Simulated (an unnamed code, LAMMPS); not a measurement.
## Amorphous Si (234 atoms): a reference run and its variants

Density of this cell: 2.26 g/cm³. The cell holds 234 atoms: 234 Si. Its edges and angles: a = 16.902 Å, b = 16.902 Å, c = 16.902 Å, α = 90.0°, β = 90.0°, γ = 90.0°. 234 atoms (234 Si) placed at random at 2.26 g/cm³, melted at 2500 K for 10 ps at fixed volume with the Stillinger-Weber potential (Stillinger and Weber, Phys. Rev. B 31, 5262 (1985)). Quenched from 2100 K to 100 K at 200 K/ps and fixed volume, held 5 ps, then minimised at fixed cell.

Geometry: as in the input.

Reference run: Kohn-Sham DFT, PBE, PAW (set soft_2), plane waves (unnamed code), cutoff 420 eV, Γ point, gaussian smearing of 0.025 eV.

| Quantity | Value |
| --- | --- |
| r.m.s. force component | 0.2563 eV/Å |
| SCF cycles | 10 |
| time | 47 s on 8 threads of Intel Xeon at 2.70GHz, shared host |

Variants, in no order:
A. support functions medium
B. support functions high
C. looser SCF threshold

Q: Order the variants from the smallest to the largest r.m.s. change of the forces.

C, B, A.

```
                    variant  Δ force, r.m.s. (meV/Å)  share of r.m.s. force (%)
    C. looser SCF threshold                     0.06                     0.0232
  B. support functions high                    0.093                     0.0361
A. support functions medium                    0.321                      0.125
```

[Logs are printed without paths, hosts, clocks, repeated set-up lines and the standing remarks that a program may print on its own settings, such as how far it seeks lower states.]

[Hosts, paths, dates, database ids (printed as entryN), source tags and the programs' standing remarks are cut or masked in the printed files.]
